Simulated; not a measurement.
# Quasiparticle gap of SnS2/SnS2 (1T multilayer), part 2 of 2

How far does one-shot GW move the PBE gap of SnS2/SnS2 (1T multilayer)?

PBE, then G0W0 on it, plane waves, PAW. Known limits of the many-body steps: finite bands, screening cutoff and k mesh; no spin-orbit coupling in G0W0; screening cutoff under 40 eV in some runs.

So far. Step 2 (Relaxation): The program's warnings for this run: band table not solved further. Step 3 (Bands along the symmetry lines): Over mesh and path the gap is 1.519 eV, from k = (0.150, 0.000, 0.000) to k = (0.500, 0.000, 0.000). The least direct gap found is 1.734 eV, at k = (0.500, 0.000, 0.000).

## 4. One-shot GW

G0W0 replaces the xc potential by a self-energy built once from the orbitals of the start. Levels are corrected in the window of bands that the input names, at points of the mesh.

This step: G0W0 on PBE, plane waves, PAW; PAW set soft_1.

input.yaml reads:

```yaml
crystal:
  lattice:
    - [3.6694479733, 0.0, 0.0]
    - [-1.8347239866, 3.1778351627, 0.0]
    - [0.0, 0.0, 40.7]
  atoms:
    - { symbol: Sn, position: [0.0, 0.0, 0.4286956786] }
    - { symbol: S, position: [0.3333333333, 0.6666666667, 0.4650319667] }
    - { symbol: S, position: [0.6666666667, 0.3333333333, 0.3923029132] }
    - { symbol: Sn, position: [0.0, 0.0, 0.5713043214] }
    - { symbol: S, position: [0.3333333333, 0.6666666667, 0.6076970868] }
    - { symbol: S, position: [0.6666666667, 0.3333333333, 0.5349680333] }
  periodic: [true, true, false]
kpoints:
  mp_grid: { grid: [6, 6, 1] }
hamiltonian:
  xc: pbe
  pseudopotentials: { kind: paw, paw: { folder: soft_1 } }
scf:
  occupations: { method: fixed }
  convergence: { dr2_threshold: 1.0e-10 }
gw:
  n_empty_bands: 631
  ecut_chi: 70.0
  qp_bands: [v2, c2]
  qp_kpoints: band_edges
  screening: { model: contour_deformation }
```

Launch:

```sh
$ dft run input.yaml --threads 3 --pin off --max-ram 92160MiB --backend cuda --events-out ev --progress --plain --runs-dir out --devices 1 --max-vram 13GiB
```

Numbers of over 12 decimals in the logs are rounded to 6 here.

Log:

```text
GPUs: using 1 of 1 available (devices: 1).
[...]
GPU FFT provider: cuFFT
GPU libraries: cuBLAS 13.8.2, cuFFT 12.4.0, cuSOLVER 12.3.4
Crystal: 6 atoms, lattice volume = 474.599 Å³
Basis set: ecut = 420 eV, 9221 PW (Γ)
Bands: 32, of which v1, the nominal top of the filled ones, is band 26 counted from 1 (25 counted from 0)
Symmetry: 12 space group operations
[...]
k-points: 7 of 36
[...]
GPU buffer pool allocated for 180000 grid points (all kernels)
[...]
SCF iter   1: F=—  HF=-15660.061582 eV  |F-HF|=—  |Δ(HF+E_count)|=         —  Δρ=2.17e-2  dr2=3.57e0  ethr=3.10e-3  ⟨swp⟩=8.0  Hψ=1206  notcnv=0  defer=28
[...]
SCF iter  14: F=-15659.033239 eV  HF=-15659.033239 eV  |F-HF|=7.46e-11  |Δ(HF+E_count)|=  3.07e-10  Δρ=1.01e-7  dr2=5.22e-11  ethr=1.00e-12  ⟨swp⟩=25.4  Hψ=1839  notcnv=0
SCF 1 converged in 14 iterations: F = -15659.033239 eV  dr2 = 5.22e-11
[...]
the band table was solved once the SCF had ended and its energy, with any forces and stress, was formed, with the checks that follow a solve (1394 applications of the Hamiltonian). They found nothing against the state; the energy, forces and stress were not computed again (output.eigenvalues in the input reference)
[...]
G₀W₀ screening: q 1/7
[... further progress lines ...]
SCF converged after 14 iterations
Free energy (F): -15659.033239 eV
[...]
Internal energy: -15659.033239 eV  (E = F + TS)
E sigma→0 (E₀):  -15659.033239 eV
Fermi energy:    -6.739415 eV
[...]
--- Band table (eV; the first three rows and the last of 7) ---
  k-point 0: bands = [... 22 lower, -6.9276, -6.9276, -6.8513, -6.8513, -4.5599, -3.9085, -2.9591, -2.9228, ... 2 higher]
  k-point 1: bands = [... 22 lower, -7.6883, -6.9201, -6.8653, -6.7394, -3.9405, -3.7450, -2.1457, -1.9346, ... 2 higher]
  k-point 2: bands = [... 22 lower, -7.4796, -7.0595, -7.0505, -6.8639, -4.8181, -4.5408, -1.9032, -1.7705, ... 2 higher]
  k-point 6: bands = [... 22 lower, -7.7312, -7.7312, -7.1411, -7.1411, -4.4157, -3.8542, -0.9772, -0.9772, ... 2 higher]
--- G₀W₀: contour deformation, 6 samples at zero and on the imaginary axis and 1 off it, 36 q-points, 631 empty bands' worth ---
  eigenvalues of the whole cell's RPA ε∞ on this k-mesh (on a slab, of 1 + 4πα/V) = 1.2332, 3.1719, 3.1719; static W/v taken at q = 0 is 0.476973
  bands read: the sum over 657 bands ends inside a degenerate multiplet in 1 slot, whose members it reads at an even weight; the widest, k=6: bands 657 to 658 (counted from 1) at 1/2 each
  gw.qp_kpoints: band_edges: 7 of 7 stored k-points solved, in 1 pass; an edge of the gap read off the rows below is read off those points alone
    ik  band        ε_KS         Σx   Σc(E_QP)       V_xc       Z   E_QP_lin       E_QP  E_QP is
     0    25     -6.8513   -18.2897     1.9349   -15.9516  0.7308    -7.2584    -7.2545  root
     0    26     -6.8513   -18.2897     1.9349   -15.9516  0.7308    -7.2584    -7.2545  root
     0    27     -4.5599   -11.5973    -3.0692   -15.2971  0.7739    -3.9231    -3.9294  root
     0    28     -3.9085   -11.8971    -3.2384   -15.8438  0.7629    -3.1896    -3.2002  root
     1    25     -6.8653   -18.1695     1.9906   -15.7627  0.7290    -7.2858    -7.2816  root
     1    26     -6.7394   -18.2538     1.9310   -15.9195  0.7320    -7.1464    -7.1427  root
     1    27     -3.9405   -11.6856    -3.3109   -15.7269  0.7549    -3.1980    -3.2102  root
     1    28     -3.7450   -11.8740    -3.4016   -16.0297  0.7504    -2.9764    -2.9909  root
     2    25     -7.0505   -18.0777     2.0764   -15.5581  0.7259    -7.4989    -7.4937  root
     2    26     -6.8639   -18.2093     1.9911   -15.7942  0.7299    -7.2923    -7.2880  root
     2    27     -4.8181   -10.8860    -3.0833   -14.6102  0.7632    -4.1702    -4.1772  root
     2    28     -4.5408   -10.7292    -3.2432   -14.6351  0.7613    -3.8693    -3.8782  root
     3    25     -7.1597   -18.0579     2.1249   -15.4776  0.7239    -7.6208    -7.6151  root
     3    26     -6.9531   -18.2006     2.0285   -15.7371  0.7285    -7.3928    -7.3881  root
     3    27     -5.2195   -10.7424    -2.9793   -14.3285  0.7653    -4.6071    -4.6128  root
     3    28     -5.0687   -10.8980    -2.9632   -14.4645  0.7648    -4.4596    -4.4655  root
     4    25     -7.2027   -17.7997     2.3011   -14.9912  0.7234    -7.7175    -7.7100  root
     4    26     -6.7833   -18.1591     2.1613   -15.5383  0.7289    -7.2479    -7.2427  root
     4    27     -3.9200   -11.8395    -3.3355   -15.9303  0.7471    -3.1506    -3.1647  root
     4    28     -3.9068   -11.6487    -3.3931   -15.7983  0.7472    -3.1353    -3.1505  root
     5    25     -7.1514   -17.8181     2.2186   -15.1196  0.7239    -7.6377    -7.6312  root
     5    26     -7.0268   -18.0612     2.2684   -15.2991  0.7245    -7.5273    -7.5205  root
     5    27     -4.4238   -11.3333    -3.1455   -15.1726  0.7545    -3.7198    -3.7299  root
     5    28     -4.2593   -11.4151    -3.2505   -15.3849  0.7513    -3.5282    -3.5402  root
     6    25     -7.1411   -17.9407     2.2625   -15.1893  0.7230    -7.6367    -7.6299  root
     6    26     -7.1411   -17.9407     2.2625   -15.1893  0.7230    -7.6367    -7.6299  root
     6    27     -4.4157   -10.8551    -3.2036   -14.7455  0.7557    -3.7193    -3.7289  root
     6    28     -3.8542   -11.4887    -3.4941   -15.7577  0.7402    -3.0618    -3.0793  root
```

Run time: 62 s. Hardware: 1 × NVIDIA H100 80GB HBM3 (shared by 6 runs) with 3 threads of AMD EPYC 7R13 (Zen 3), shared host; peak memory 2.4 GiB.

This step gave:

```
bands summed                                    : 657
plane waves in the screening matrix             : 673
q-points in the mesh                            : 36
G0W0 gap over the corrected points              : 2.530 eV
k of the valence top                            : 0, 0.1667, 0
k of the conduction bottom                      : 0, -0.5, 0
starting gap on the mesh                        : 1.520 eV
Z at the valence top                            : 0.7320
Z at the conduction bottom                      : 0.7653
least direct G0W0 gap over the corrected points : 2.775 eV
```

Over all 7 irreducible mesh points the G0W0 gap is 2.530 eV, from k = (0.000, 0.167, 0.000) to k = (0.000, -0.500, 0.000). The PBE gap of this run on the mesh is 1.520 eV. The two states that bound the G0W0 gap lie that far apart at the start, so the correction of the gap is 2.530 − 1.520 = +1.010 eV.

Labels follow the order of the start: v1 is the top filled band, c1 the lowest empty one; levels that stay degenerate share a row, the window can cut a multiplet, doubted levels are not marked in this list, bands outside the window were not corrected, and the list may be a part of the corrected levels. The levels before and after the correction (eV, zero at the valence-band top of each column):

|  | conduction bottom | valence top |
| --- | --- | --- |
| Kohn-Sham | 1.52 | 0.00 |
| G0W0 | 2.53 | 0.00 |

|  | level | occupation | energy (eV) |
| --- | --- | --- | --- |
| Kohn-Sham | (0 0.167 0) v2 | 2 | -0.126 |
| Kohn-Sham | (0 0.167 0) v1 | 2 | 0.000 |
| Kohn-Sham | (0 0.167 0) c1 | 0 | 2.799 |
| Kohn-Sham | (0 0.167 0) c2 | 0 | 2.994 |
| Kohn-Sham | (0 -0.5 0) v2 | 2 | -0.420 |
| Kohn-Sham | (0 -0.5 0) v1 | 2 | -0.214 |
| Kohn-Sham | (0 -0.5 0) c1 | 0 | 1.520 |
| Kohn-Sham | (0 -0.5 0) c2 | 0 | 1.671 |
| G0W0 | (0 0.167 0) v2 | 2 | -0.139 |
| G0W0 | (0 0.167 0) v1 | 2 | 0.000 |
| G0W0 | (0 0.167 0) c1 | 0 | 3.933 |
| G0W0 | (0 0.167 0) c2 | 0 | 4.152 |
| G0W0 | (0 -0.5 0) v2 | 2 | -0.472 |
| G0W0 | (0 -0.5 0) v1 | 2 | -0.245 |
| G0W0 | (0 -0.5 0) c1 | 0 | 2.530 |
| G0W0 | (0 -0.5 0) c2 | 0 | 2.677 |

The parts of the quasiparticle energy for the two states that bound the G0W0 gap, in eV on the run's own scale (QP = start + Σx + Σc − Vxc, with Σc at the quasiparticle energy):

| edge | k | band | start | Σx | Σc | Vxc | Z | QP |
| --- | --- | --- | --- | --- | --- | --- | --- | --- |
| valence top | (0.000, 0.167, 0.000) | 26 | −6.739 | −18.254 | 1.931 | −15.919 | 0.732 | −7.143 |
| conduction bottom | (0.000, -0.500, 0.000) | 27 | −5.220 | −10.742 | −2.979 | −14.329 | 0.765 | −4.613 |

## 5. Spin-orbit coupling

This run has two-component orbitals with spin-orbit coupling.

This step: DFT, PBE with spin-orbit coupling, plane waves, PAW; PAW set soft_1.

input.yaml, as its differences from that of step 4:

```diff
@@ -15,13 +15,21 @@
   mp_grid: { grid: [6, 6, 1] }
+  band_path:
+    path:
+      - [0.0, 0.0, 0.0]
+      - [0.5, 0.0, 0.0]
+      - [0.3333333333, 0.3333333333, 0.0]
+      - [0.15, 0.0, 0.0]
+    npoints: 1
 hamiltonian:
   xc: pbe
-  pseudopotentials: { kind: paw, paw: { folder: soft_1 } }
+  pseudopotentials: { kind: paw_fr, paw: { folder: soft_1 } }
 scf:
   occupations: { method: fixed }
-  convergence: { dr2_threshold: 1.0e-10 }
-gw:
-  n_empty_bands: 631
-  ecut_chi: 70.0
-  qp_bands: [v2, c2]
-  qp_kpoints: band_edges
-  screening: { model: contour_deformation }
+  n_extra_bands: 12
+magnetization:
+  noncollinear: true
+  spin_orbit: true
+output:
+  eigenvalues: true
+  forces: true
+  stress: true
```

Log:

```text
[...]
GPUs: using 1 of 1 available (devices: 1).
[...]
non-collinear run that drives no moment, with spin-orbit: no starting moment large enough to seed its density (crystal.atoms[].spin), no starting occupations that ask for one, no magnetisation constraint and no magnetic field, so the semilocal B_xc is pinned to zero
[...]
GPU FFT provider: cuFFT
GPU libraries: cuBLAS 13.8.2, cuFFT 12.4.0, cuSOLVER 12.3.4
Crystal: 6 atoms, lattice volume = 474.599 Å³
Basis set: ecut = 420 eV, 9221 PW (Γ), exchange–correlation on 50×50×576 points (8 copies of the dense FFT grid, shifted against one another)
Bands: 64, of which v1, the nominal top of the filled ones, is band 52 counted from 1 (51 counted from 0)
Symmetry: 12 space group operations + 12 with time reversal
[...]
k-points: 7 of 36
Projection manifold: j_resolved (fully-relativistic pseudo-atomic orbitals)
[...]
GPU buffer pool allocated for 180000 grid points (all kernels)
[...]
SCF iter   1: F=—  HF=-15664.342250 eV  |F-HF|=—  |Δ(HF+E_count)|=         —  Δρ=2.18e-2  dr2=3.60e0  dr2_m=0.00e0 (ungated)  ethr=3.10e-3  |M|=0.00e0 ∫|m|=0.00e0 μB  |m|>n=0.0e0 m-floor=0.0e0 τ_xc=0.0e0  β_m=0.30  ⟨swp⟩=7.0  Hψ=1189  notcnv=0  defer=56
[...]
spin=Noncollinear: Resta preconditioning applied to the charge; magnetization (m_x, m_y, m_z) channels mix plain (no charge-response kernel on spin).
[...]
Absolute magnetization: 0.0000 μB (∫|m|)
  site 0: m = (+0.0000, +0.0000, +0.0000) μB, |m| = 0.0000 μB  (R = 1.07 Å)
  site 1: m = (+0.0000, +0.0000, +0.0000) μB, |m| = 0.0000 μB  (R = 1.07 Å)
  site 2: m = (+0.0000, +0.0000, +0.0000) μB, |m| = 0.0000 μB  (R = 1.07 Å)
  site 3: m = (+0.0000, +0.0000, +0.0000) μB, |m| = 0.0000 μB  (R = 1.07 Å)
  site 4: m = (+0.0000, +0.0000, +0.0000) μB, |m| = 0.0000 μB  (R = 1.07 Å)
  site 5: m = (+0.0000, +0.0000, +0.0000) μB, |m| = 0.0000 μB  (R = 1.07 Å)
Free energy (F): -15663.326837 eV
[...]
Internal energy: -15663.326837 eV  (E = F + TS)
E sigma→0 (E₀):  -15663.326837 eV
Fermi energy:    -6.734256 eV
[...]
--- Forces (eV/Å), atoms counted from 1 ---
  atom   1  Sn    -0.00000000     0.00000000    -0.06675334
  atom   2  S     -0.00000000     0.00000000    -0.02868144
  atom   3  S      0.00000000    -0.00000000    -0.08501457
  atom   4  Sn     0.00000000    -0.00000000     0.06675334
  atom   5  S      0.00000000     0.00000000     0.08501457
  atom   6  S      0.00000000    -0.00000000     0.02868144
  max |Σ_I F_I| component: 4.60e-17 eV/Å
--- 2D stress c σ (N/m, compression-positive) ---
        2.377693      -0.000000       0.000000
       -0.000000       2.377693       0.000000
        0.000000       0.000000       0.000000
  P = ½ c Tr σ = 2.3777 N/m
--- Band table (eV; the first three rows and the last of 7) ---
  k-point 0: bands = [... 48 lower, -6.8723, -6.8723, -6.8259, -6.8259, -4.5541, -4.5541, -3.9030, -3.9030, ... 8 higher]
  k-point 1: bands = [... 48 lower, -6.8613, -6.8613, -6.7343, -6.7343, -3.9382, -3.9382, -3.7418, -3.7418, ... 8 higher]
  k-point 2: bands = [... 48 lower, -7.0457, -7.0457, -6.8595, -6.8595, -4.8136, -4.8136, -4.5376, -4.5376, ... 8 higher]
  k-point 6: bands = [... 48 lower, -7.1461, -7.1461, -7.1332, -7.1332, -4.4111, -4.4111, -3.8495, -3.8495, ... 8 higher]
[key lines of the parts left out:]
SCF converged after 11 iterations
Magnetization: |M| = 0.0000 μB,  M = (+0.0000, +0.0000, +0.0000) μB
```

Wall time 13 s (1 × NVIDIA H100 80GB HBM3 (shared by 6 runs) with 3 threads); peak memory 1.1 GiB; 19 s of CPU time.

This step gave:

```
gap                             : 1.520 eV
valence top at                  : k = (0.150, 0.000, 0.000)
conduction bottom at            : M
least direct gap                : 1.737 eV
cell height                     : 40.70 Å
thickness between outer atoms   : 8.767 Å
ionisation potential (top face) : 6.734 eV
electron affinity (top face)    : 5.214 eV
```

Over mesh and listed points the gap is 1.520 eV, from k = (0.150, 0.000, 0.000) to k = (0.500, 0.000, 0.000). The least direct gap found is 1.737 eV, at k = (0.500, 0.000, 0.000). PBE+SOC against PBE: 1.520 − 1.519 = +0.001 eV, with the same mesh, set of files (read in its fully relativistic form for the spin-orbit run) and cutoff, and both edges at the same k points. The spin-orbit run sees mesh and listed points alone, so its gap is an upper bound: the coupling can move an edge off these points, and the change over the zone, its sign included where it is small, is not known.

## 6. The runs together

Each gap is the least one over the points named; times are wall times on shared hosts, not benchmarks. A G0W0 time includes the run's own self-consistent start. Runs with listed points see these and the mesh alone, so an edge that moves elsewhere is missed. Rows marked * are further runs, not shown as steps, whose inputs differ from the G0W0 step on the same start in the columns given; solver thresholds can differ too. Symmetry makes (0.500, 0.000, 0.000) and (0.000, -0.500, 0.000) one point.

| level | mesh | files, cutoff | bands summed, screening | points | gap (eV) | valence top | conduction bottom | least direct gap (eV) | time |
| --- | --- | --- | --- | --- | --- | --- | --- | --- | --- |
| PBE | 6×6×1 | soft_1 PAW, 420 eV | - | mesh and path | 1.519 | (0.150, 0.000, 0.000) | (0.500, 0.000, 0.000) | 1.734 | 9 s |
| PBE+SOC | 6×6×1 | soft_1 PAW, 420 eV | - | mesh and listed points | 1.520 | (0.150, 0.000, 0.000) | (0.500, 0.000, 0.000) | 1.737 | 13 s |
| G0W0@PBE* | 6×6×1 | soft_1 PAW, 420 eV | 278, 38 eV | all 7 irreducible mesh points | 2.535 | (0.000, 0.167, 0.000) | (0.000, -0.500, 0.000) | 2.795 | 39 s |
| G0W0@PBE | 6×6×1 | soft_1 PAW, 420 eV | 657, 70 eV | all 7 irreducible mesh points | 2.530 | (0.000, 0.167, 0.000) | (0.000, -0.500, 0.000) | 2.775 | 62 s |

## 7. What came out

- PBE gap over mesh and path: 1.519 eV, from k = (0.150, 0.000, 0.000) to k = (0.500, 0.000, 0.000)
- G0W0@PBE gap over all 7 irreducible mesh points: 2.530 eV, from k = (0.000, 0.167, 0.000) to k = (0.000, -0.500, 0.000)
- PBE+SOC gap over mesh and listed points: 1.520 eV
- GW settings: 6×6×1 mesh, 631 empty bands, screening to 70 eV, PAW set soft_1 files
- known limits: finite bands, screening cutoff and k mesh; no spin-orbit coupling in G0W0; screening cutoff under 40 eV in some runs

In words: Over all 7 irreducible mesh points the G0W0 gap is 2.530 eV, from k = (0.000, 0.167, 0.000) to k = (0.000, -0.500, 0.000). The PBE gap of this run on the mesh is 1.520 eV. The two states that bound the G0W0 gap lie that far apart at the start, so the correction of the gap is 2.530 − 1.520 = +1.010 eV. The valence state moves by −7.143 − (−6.739) = −0.404 eV and the conduction state by −4.613 − (−5.220) = +0.607 eV, on the run's own scale; with 278 bands the edge states move by −0.113 and +0.903 eV, so the split between the edges depends on the bands and cutoff. Over mesh and path, PBE puts the valence top at k = (0.150, 0.000, 0.000), which is no corrected point. The start's gap on the mesh of the G0W0 run, 1.520 eV, is no wider than the 1.519 eV found there, so it is not shown that this mesh misses an edge. Levels at other points were not corrected, so a lower G0W0 gap elsewhere in the zone is not ruled out. From 278 bands and 38 eV to 657 bands and 70 eV the gap moves by 2.530 − 2.535 = −0.005 eV; bands and screening cutoff rise together, so their parts are not told apart. Two runs can't test a law of convergence, so the limit is not known. PBE+SOC against PBE: 1.520 − 1.519 = +0.001 eV, with the same mesh, set of files (read in its fully relativistic form for the spin-orbit run) and cutoff, and both edges at the same k points. The spin-orbit run sees mesh and listed points alone, so its gap is an upper bound: the coupling can move an edge off these points, and the change over the zone, its sign included where it is small, is not known. What spin-orbit coupling does to the G0W0 levels was not computed, so no sum with the G0W0 gap is formed. The G0W0 runs are scalar-relativistic. No pair of G0W0 runs that differ in the mesh alone is shown (6×6×1 is a supercell whose nearest images lie 22 Å apart), so the error from the mesh is not known here. G0W0 is shown with one set of atomic data (soft_1 PAW), so the error from the files is not known here. A screening cutoff under 40 eV is crude: G0W0@PBE with 278 bands at 38 eV.

[Paths, hosts, dates, memory and timing lines, banners, echoed tables and standing remarks are left out of the program output.]

[Logs are printed without paths, hosts, clocks, repeated set-up lines and the standing remarks that a program may print on its own settings, such as how far it seeks lower states.]

[Runs of the session that timed out or met a known fault of the program may be left out.]

[Cells called generated may have been cut or substituted from an entry of the Crystallography Open Database or the Materials Project.]

[Hosts, paths, dates, database ids (printed as entryN), source tags and the programs' standing remarks are cut or masked in the printed files.]
